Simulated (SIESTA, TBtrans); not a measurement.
# Green-function transport: 9 atomic layers of ZnSe(001), Se-terminated, between Ag(100) leads (relaxed at zero bias, lead layers held), part 2 of 3

Aim: how much does the transmission of 9 atomic layers of ZnSe(001), Se-terminated, between Ag(100) leads (relaxed at zero bias, lead layers held) hang on the level of theory, and what does each level cost? The current runs along the third cell vector; the first and last atoms are layers of the leads.

SIESTA 5.4.2 and TBtrans 5.4.2; PBE, numerical atomic orbitals (DZP), PseudoDojo norm-conserving files converted to PSML; other levels are named step by step (the session's first sound run).

So far. Step 2 (Relaxation with the leads held): The path lists 4 of the run's 5 geometries; the energy of the last one is missing from the table. From the first geometry to the last the energy changes by -0.132 eV. Step 3 (One principal layer of the lead): SIESTA lists orbital radii in bohr. The longest on the lead's atoms, 6.90 bohr, is 3.65 Å, so two such orbitals overlap up to 7.30 Å; the nearest atoms of layers two apart are 10.58 Å apart.

### Step 4. The junction at zero bias, case PBE, DZP, periodic

This step: PBE, numerical atomic orbitals (DZP), PseudoDojo norm-conserving files converted to PSML; periodic run of the junction (SIESTA 5.4.2).

System of this step: 9 atomic layers of ZnSe(001), Se-terminated, between Ag(100) leads as built, then relaxed. The cell holds 35 atoms: 26 Ag, 5 Se and 4 Zn. Its edges and angles: a = 4.150 Å, b = 4.150 Å, c = 39.696 Å, α = 90.0°, β = 90.0°, γ = 90.0°. Regions: left electrode layer, 8 atoms (8 Ag); scattering region, 19 atoms (10 Ag, 5 Se and 4 Zn); right electrode layer, 8 atoms (8 Ag). The structure's axis is c.

The junction runs as a periodic cell, and its Hamiltonian is saved for the transmission.

DEV.fdf

```
SystemLabel DEV
NumberOfAtoms 35
NumberOfSpecies 3
%block ChemicalSpeciesLabel
  1 47 Ag
  2 34 Se
  3 30 Zn
%endblock ChemicalSpeciesLabel
LatticeConstant 1.0 Ang
%block LatticeVectors
  4.150000 0.000000 0.000000
  0.000000 4.150000 0.000000
  0.000000 0.000000 39.695937
%endblock LatticeVectors
AtomicCoordinatesFormat Ang
%block AtomicCoordinatesAndAtomicSpecies
  0.000000 0.000000 1.037500 1
  2.075000 2.075000 1.037500 1
  2.075000 0.000000 3.112500 1
  0.000000 2.075000 3.112500 1
  0.000000 0.000000 5.187500 1
  2.075000 2.075000 5.187500 1
  2.075000 0.000000 7.262500 1
  0.000000 2.075000 7.262500 1
  0.000000 0.000000 9.312371 1
  2.075000 2.075000 9.314347 1
  2.075000 0.000000 11.298836 1
  0.000000 2.075000 11.432739 1
  0.000000 0.000000 13.244083 2
  2.075000 -0.000000 14.653998 3
  2.075000 2.075000 16.022262 2
  -0.000000 2.075000 17.407752 3
  -0.000000 0.000000 18.810355 2
  2.075000 -0.000000 20.212104 3
  2.075000 2.075000 21.598048 2
  0.000000 2.075000 22.966167 3
  0.000000 0.000000 24.373030 2
  2.075000 -0.000000 26.188417 1
  -0.000000 2.075000 26.323519 1
  -0.000000 -0.000000 28.312001 1
  2.075000 2.075000 28.310029 1
  2.075000 -0.000000 30.365683 1
  -0.000000 2.075000 30.367743 1
  0.000000 0.000000 32.433437 1
  2.075000 2.075000 32.433437 1
  2.075000 0.000000 34.508437 1
  0.000000 2.075000 34.508437 1
  0.000000 0.000000 36.583437 1
  2.075000 2.075000 36.583437 1
  2.075000 0.000000 38.658437 1
  0.000000 2.075000 38.658437 1
%endblock AtomicCoordinatesAndAtomicSpecies
XC.Functional GGA
XC.Authors PBE
PAO.BasisSize DZP
PAO.EnergyShift 0.01 Ry
PAO.SplitNorm 0.15
Mesh.Cutoff 300 Ry
ElectronicTemperature 300 K
Spin non-polarized
MaxSCFIterations 200
SCF.MustConverge true
SCF.DM.Tolerance 0.0001
SCF.H.Tolerance 0.001 eV
SCF.Mixer.Method Pulay
SCF.Mixer.Weight 0.05
SCF.Mixer.History 10
WriteMullikenPop 1
%block kgrid.MonkhorstPack
  6 0 0 0.0
  0 6 0 0.0
  0 0 2 0.0
%endblock kgrid.MonkhorstPack
%block TS.Elecs
  Left
  Right
%endblock TS.Elecs
%block TS.Elec.Left
  HS ELEC.TSHS
  DM-init bulk
  chemical-potential Left
  semi-inf-direction -A3
  electrode-position 1
  bulk true
  Eta 0.0001 eV
  Out-of-core true
  tbt.Out-of-core false
%endblock TS.Elec.Left
%block TS.Elec.Right
  HS ELEC.TSHS
  DM-init bulk
  chemical-potential Right
  semi-inf-direction +A3
  electrode-position end -1
  bulk true
  Eta 0.0001 eV
  Out-of-core true
  tbt.Out-of-core false
%endblock TS.Elec.Right
%block TS.ChemPots
  Left
  Right
%endblock TS.ChemPots
%block TS.ChemPot.Left
  mu V/2
  contour.eq
    begin
      C-Left
      T-Left
    end
%endblock TS.ChemPot.Left
%block TS.Contour.C-Left
  part circle
  from -150.0 eV + V/2 to -10 kT + V/2
  points 40
  method g-legendre
%endblock TS.Contour.C-Left
%block TS.Contour.T-Left
  part tail
  from prev to inf
  points 10
  method g-fermi
%endblock TS.Contour.T-Left
%block TS.ChemPot.Right
  mu -V/2
  contour.eq
    begin
      C-Right
      T-Right
    end
%endblock TS.ChemPot.Right
%block TS.Contour.C-Right
  part circle
  from -150.0 eV - V/2 to -10 kT - V/2
  points 40
  method g-legendre
%endblock TS.Contour.C-Right
%block TS.Contour.T-Right
  part tail
  from prev to inf
  points 10
  method g-fermi
%endblock TS.Contour.T-Right
TS.Elecs.Neglect.Principal true
TS.Contours.Eq.Pole 2.5 eV
%block TS.Contours.nEq
  neq
%endblock TS.Contours.nEq
%block TS.Contour.nEq.neq
  part line
  from -|V|/2 - 5 kT to |V|/2 + 5 kT
  delta 0.02 eV
  method mid-rule
%endblock TS.Contour.nEq.neq
Diag.ParallelOverK true
SaveElectrostaticPotential true
DM.UseSaveDM true
SolutionMethod diagon
TS.HS.Save true
```

Run with:

```
$ OMP_NUM_THREADS=1 mpirun -n 4 siesta DEV.fdf > periodic.scf0.out
```

Log:

```text
[set-up: chosen lines alone; mixer, timer, moment and ruler lines and repeats of a warning are left out throughout]
                           *  WELCOME TO SIESTA  *
reinit: Reading from file DEV.fdf
reinit: System Label: DEV
Semicore shell(s) with  8 electrons included in the valence for Ag
Semicore shell(s) with 10 electrons included in the valence for Se
Semicore shell(s) with  8 electrons included in the valence for Zn
# WARNING: This information might be incomplete!
siesta: System type = bulk
initatomlists: Number of atoms, orbitals, and projectors:     35   660   630
redata: Spin configuration                          = none
redata: Mesh Cutoff                                 =   300.0000 Ry
redata: Max. number of SCF Iter                     =      200
Total number of electrons:   654.000000
siesta: k-grid: Number of k-points = 46
Attempting to read DM from file... Failed...
InitMesh: MESH = 48 x 48 x 432 = 995328
InitMesh: Mesh cutoff (required, used) =   300.000   327.324 Ry
[...]
iscf     Eharris(eV)        E_KS(eV)     FreeEng(eV)     dDmax    Ef(eV) dHmax(eV)
   scf:    1  -148257.787331  -148676.257112  -148676.296773  1.488836 -0.228906 50.049302
   scf:    2  -148772.189867  -148742.212429  -148742.228997  0.202275 -0.452735 35.833813
   scf:    3  -148779.676737  -148766.217909  -148766.236287  0.102786 -0.664377 19.073638
   scf:    4  -148824.889906  -148798.165933  -148798.186584  0.147291 -0.949052 21.602124
   scf:    5  -148884.378941  -148854.038021  -148854.057348  0.375911 -1.773084 26.013924
   scf:    6  -148868.317436  -148864.847846  -148864.863514  0.079204 -1.900746 20.471296
   scf:    7  -148882.655998  -148876.936226  -148876.955573  0.238350 -2.213130 15.839108
   scf:    8  -148882.895780  -148880.390057  -148880.407832  0.028826 -2.181954  8.973634
   scf:    9  -148881.509072  -148881.844725  -148881.861494  0.048670 -2.120488  1.672672
   scf:   10  -148881.796970  -148881.883528  -148881.899905  0.012567 -2.127037  1.400959
   scf:   11  -148881.683638  -148881.865910  -148881.881926  0.015494 -2.197493  2.209363
   scf:   12  -148881.938447  -148881.950400  -148881.966821  0.005726 -2.182463  0.468297
   scf:   13  -148881.864780  -148881.927298  -148881.943734  0.013315 -2.190491  1.298593
   scf:   14  -148881.936663  -148881.963891  -148881.980122  0.010659 -2.230631  0.605188
   scf:   15  -148881.958944  -148881.962244  -148881.978539  0.004049 -2.246409  0.599314
   scf:   16  -148881.972314  -148881.968506  -148881.984776  0.002939 -2.244588  0.239787
   scf:   17  -148881.970129  -148881.969620  -148881.985883  0.001666 -2.243526  0.063899
   scf:   18  -148881.969771  -148881.969725  -148881.985993  0.000714 -2.244070  0.041645
   scf:   19  -148881.969907  -148881.969832  -148881.986105  0.001022 -2.246502  0.012085
   scf:   20  -148881.969867  -148881.969853  -148881.986132  0.000377 -2.247244  0.005748
   scf:   21  -148881.969863  -148881.969858  -148881.986140  0.000120 -2.247329  0.005519
   scf:   22  -148881.969862  -148881.969861  -148881.986144  0.000104 -2.247424  0.004220
   scf:   23  -148881.969861  -148881.969861  -148881.986148  0.000232 -2.247902  0.002615
   scf:   24  -148881.969861  -148881.969861  -148881.986148  0.000105 -2.248113  0.001547
   scf:   25  -148881.969861  -148881.969861  -148881.986149  0.000030 -2.248136  0.001313
   scf:   26  -148881.969861  -148881.969861  -148881.986149  0.000028 -2.248190  0.001201
   scf:   27  -148881.969861  -148881.969861  -148881.986149  0.000037 -2.248166  0.000885
SCF Convergence by DM+H criterion
max |DM_out - DM_in|         :     0.0000373707
max |H_out - H_in|      (eV) :     0.0008847431
SCF cycle converged after 27 iterations
[...]
siesta: E_KS(eV) =          -148881.9699
[...]
Max    0.106805    constrained
[...]
siesta: Final energy (eV):
siesta:  Band Struct. =  -21928.641971
siesta:       Kinetic =   58284.266392
siesta:       Hartree =   83267.479363
siesta:         Edftu =       0.000000
siesta:       Eso     =       0.000000
siesta:    Ext. field =       0.000000
siesta:         Exch. =  -20934.078842
siesta:         Corr. =   -1192.976327
siesta:     Bulk bias =       0.000000
siesta:   Exch.-corr. =  -22127.055169
siesta:  Ion-electron = -227958.555719
siesta:       Ion-ion =  -40348.104728
siesta:       Ekinion =       0.000000
siesta: D3 dispersion =       0.000000
siesta:         Total = -148881.969861
siesta:         Fermi =      -2.248166
[...]
WARNING: BASIS_ENTHALPY and BASIS_HARRIS_ENTHALPY files are deprecated. They will be removed in future releases.
[...]
Job completed
Job completed
```

It took 7.2 min on 4 MPI ranks of Arm Neoverse V1, shared host; peak memory 1.4 GiB.

Numbers from this step:

```
free energy  : -148881.9861 eV
Fermi energy : -2.248 eV
orbitals     : 660
lead step    : -0.01508 eV
```

This run is periodic; the leads' self-energies come in only at the next step. Counted from each run's Fermi level, the end layer's on-site energies lie 0.015 eV from those of the bulk electrode, a small step on average.

### Step 5. Transmission at zero bias, case PBE, DZP, periodic

This step: PBE, numerical atomic orbitals (DZP), PseudoDojo norm-conserving files converted to PSML; Hamiltonian of the periodic cell between leads' self-energies (TBtrans 5.4.2).

With the Hamiltonian fixed, the transmission follows on an energy grid along the real axis; no further self-consistency is needed.

TBT.fdf

```
TS.Voltage 0 eV
TBT.HS DEV.TSHS
%block TBT.k
  12 0 0 0.0
  0 12 0 0.0
  0 0 1 0.0
%endblock TBT.k
%block TBT.Contour.line
  from -1.02 eV to 1.02 eV
  delta 0.04 eV
  method mid-rule
%endblock TBT.Contour.line
TBT.T.Bulk true
TBT.DOS.Gf true
TBT.T.Eig 0
TBT.Elecs.Eta 0.0001 eV
%include DEV.fdf
```

Run with:

```
$ OMP_NUM_THREADS=1 mpirun -n 4 tbtrans TBT.fdf > periodic.tbt0.out
```

Log:

```text
[set-up: chosen lines alone; mixer, timer, moment and ruler lines and repeats of a warning are left out throughout]
                           *  WELCOME TO TBtrans  *
reinit: Reading from file TBT.fdf
reinit: System Label: DEV
tbt: Number of transport k-points = 74
tbt: Electronic temperature (reference)             =  300.0000 K
tbt: No applied bias
tbt:           >> Electrodes <<
tbt: >> Left
tbt:   Chemical shift                               =    0.000000 eV
tbt:   Electronic temperature                       =  300.000000 K
tbt:   Electrode self-energy imaginary Eta          =  0.1000E-03 eV
tbt: >> Right
tbt:   Chemical shift                               =    0.000000 eV
tbt:   Electronic temperature                       =  300.000000 K
tbt:   Electrode self-energy imaginary Eta          =  0.1000E-03 eV
ts:              >> TBtrans contour <<
 Left principal cell is perfect!
 Right principal cell is perfect!
Region (19): [A]-device
  [ 9 -- 27 ]
  [ 1 -- 8 ]
  [ 9 -- 14 ]
  [ 28 -- 35 ]
  [ 21 -- 27 ]
Region (4): [TRI] device region
tbt: [memory] sum of electrode and sparse: 11.666 MB
tbt: Estimated file size of DEV.TBT.nc: 9.554 MB
[...]
Currents (ensure entire Fermi function window):
Left -> Right, V [V] / I [A]:  0.00000     V /  0.00000     A
Left -> Right, V [V] / P [W]:  0.00000     V /  0.00000     W
```

Run time: 6.2 min. Hardware: 4 MPI ranks; peak memory 0.23 GiB.

Numbers from this step:

```yaml
transmission_at_the_fermi_level: 0.004644
open_channels_of_the_lead: 1.840
conductance: 0.004660 G₀
conductance_per_area: 2.10e12 S/m²
```

One spin. Transmission against energy, zero at the Fermi level:

energy (eV), transmission and a bar from the least value:
```
   -1.000     0.0155 ############
   -0.960     0.0173 ##############
   -0.920     0.0224 ####################
   -0.880     0.0176 ###############
   -0.840     0.0312 ##############################
   -0.800     0.0161 #############
   -0.760     0.0306 #############################
   -0.720     0.0089 #####
   -0.680     0.0105 #######
   -0.640     0.0120 ########
   -0.560     0.0070 ###
   -0.520     0.0065 ##
   -0.440     0.0058 #
   -0.400     0.0055 #
   -0.360     0.0053 #
   -0.280     0.0050 
   -0.240     0.0049 
   -0.200     0.0048 
   -0.120     0.0047 
   -0.080     0.0046 
   -0.040     0.0046 
    0.000     0.0046 
    0.040     0.0047 
    0.080     0.0047 
    0.120     0.0048 
    0.200     0.0051 #
    0.240     0.0053 #
    0.280     0.0055 #
    0.360     0.0061 ##
    0.400     0.0065 ##
    0.440     0.0069 ###
    0.520     0.0080 ####
    0.560     0.0087 #####
    0.640     0.0104 ######
    0.680     0.0114 ########
    0.720     0.0126 #########
    0.800     0.0156 ############
    0.840     0.0175 ###############
    0.880     0.0196 #################
    0.960     0.0249 #######################
    1.000     0.0281 ##########################
```

At the mean Fermi level; k in fractions of b1, b2. Transmission by k, the first 40 of 74 rows:

```csv
k1,k2,weight,t
-0.4167,0,0.01389,0.01199
-0.3333,0,0.01389,0.01084
-0.25,0,0.01389,0.007063
-0.1667,0,0.01389,2.66e-4
-0.08333,0,0.01389,0.04231
0,0,0.006944,0.2136
0.5,0,0.006944,0.01196
-0.4167,0.08333,0.01389,0.00414
-0.3333,0.08333,0.01389,0.004009
-0.25,0.08333,0.01389,0.002848
-0.1667,0.08333,0.01389,6.47e-4
-0.08333,0.08333,0.01389,0.005879
0,0.08333,0.01389,0.04237
0.08333,0.08333,0.01389,0.005879
0.1667,0.08333,0.01389,6.47e-4
0.25,0.08333,0.01389,0.002848
0.3333,0.08333,0.01389,0.004009
0.4167,0.08333,0.01389,0.00414
0.5,0.08333,0.01389,0.00424
-0.4167,0.1667,0.01389,5.72e-5
-0.3333,0.1667,0.01389,1.44e-4
-0.25,0.1667,0.01389,1.78e-4
-0.1667,0.1667,0.01389,2.62e-4
-0.08333,0.1667,0.01389,6.51e-4
0,0.1667,0.01389,2.71e-4
0.08333,0.1667,0.01389,6.51e-4
0.1667,0.1667,0.01389,2.62e-4
0.25,0.1667,0.01389,1.78e-4
0.3333,0.1667,0.01389,1.44e-4
0.4167,0.1667,0.01389,5.72e-5
0.5,0.1667,0.01389,4.79e-5
-0.4167,0.25,0.01389,1.28e-4
-0.3333,0.25,0.01389,7.17e-5
-0.25,0.25,0.01389,1.48e-5
-0.1667,0.25,0.01389,1.77e-4
-0.08333,0.25,0.01389,0.002806
0,0.25,0.01389,0.006988
0.08333,0.25,0.01389,0.002806
0.1667,0.25,0.01389,1.77e-4
0.25,0.25,0.01389,1.48e-5
```

Mulliken DOS an atom, one spin over height of the atomic layer and energy from the Fermi level.

Ten even steps from '_' (0.00 states/eV) to '@' (1.14 states/eV), each cell a mean:
```
__________________________..
____________________________
________________________....
..______________________....
..______________________....
..______________________....
________________________....
..______________________....
________________________....
____________________________
..______________________....
..______________________....
..______________________....
..______________________..__
..______________________....
..______________________....
..______________________....
__..::______________::..____
__..::______________--..____
__..--__________..__@@::..__
__..::______________::______
__..--______________--..____
```
Columns: height of the atomic layer (Å) from 9.31 to 30.4 (not evenly spaced); rows upwards: energy from the Fermi level (eV) from -1 to 1.

One spin. Table of open channels of the lead by energy, zero at the Fermi level:

energy (eV), open channels of the lead and a bar from the least value:
```
   -1.000       1.53 
   -0.960       1.56 ##
   -0.880       1.56 ##
   -0.840       1.62 ######
   -0.800       1.67 #########
   -0.720       1.67 #########
   -0.680       1.67 #########
   -0.640       1.67 #########
   -0.560       1.70 ###########
   -0.520       1.70 ###########
   -0.440       1.76 ###############
   -0.400       1.76 ###############
   -0.360       1.81 ###################
   -0.280       1.78 #################
   -0.240       1.78 #################
   -0.200       1.84 #####################
   -0.120       1.84 #####################
   -0.080       1.84 #####################
   -0.040       1.84 #####################
    0.000       1.84 #####################
    0.040       1.84 #####################
    0.080       1.84 #####################
    0.120       1.78 #################
    0.200       1.81 ###################
    0.240       1.87 ######################
    0.280       1.92 ##########################
    0.360       1.98 ##############################
    0.400       1.98 ##############################
    0.440       1.87 #######################
    0.520       1.92 ##########################
    0.560       1.92 ##########################
    0.640       1.92 ##########################
    0.680       1.92 ##########################
    0.720       1.92 ##########################
    0.800       1.98 ##############################
    0.840       1.98 ##############################
    0.880       1.98 ##############################
    0.960       1.92 ##########################
    1.000       1.92 ##########################
```

One spin; device region. Table of density of states, device by energy, zero at the Fermi level; read off at these points:

```csv
energy (eV),"density of states, device (states/eV)"
-1.000,2.73
-0.960,2.07
-0.880,1.59
-0.840,2.21
-0.800,1.61
-0.760,5.81
-0.720,1.59
-0.680,1.94
-0.640,3.01
-0.560,1.50
-0.520,1.44
-0.440,1.57
-0.400,1.54
-0.360,1.52
-0.280,1.40
-0.240,1.38
-0.200,1.41
-0.120,1.42
-0.080,1.42
-0.040,1.40
0.000,1.39
0.040,1.37
0.080,1.34
0.120,1.29
0.200,1.31
0.240,1.35
0.280,1.50
0.360,1.46
0.400,1.36
0.440,1.30
0.520,1.41
0.560,1.41
0.640,1.40
0.680,1.39
0.720,1.38
0.800,1.37
0.840,1.36
0.880,1.34
0.960,1.38
1.000,1.39
```

The conductance is 0.00466 G0. By hand: With G0 = 2e²/h = 77.48 µS, G = 0.00466 × 77.48 µS = 0.361 µS, a resistance of 2.77 MΩ a cell. Per area that is a resistance of 0.477 Ω µm². The largest transmission lies at normal incidence, 0.21.

(Continued in part 3 of 3.)

[Logs are printed without paths, hosts, clocks, repeated set-up lines and the standing remarks that a program may print on its own settings, such as how far it seeks lower states.]

[Hosts, paths, dates, database ids (printed as entryN), source tags and the programs' standing remarks are cut or masked in the printed files.]

[The hand estimate by Mott's formula is printed only where it lies within 25 % of the full integral.]
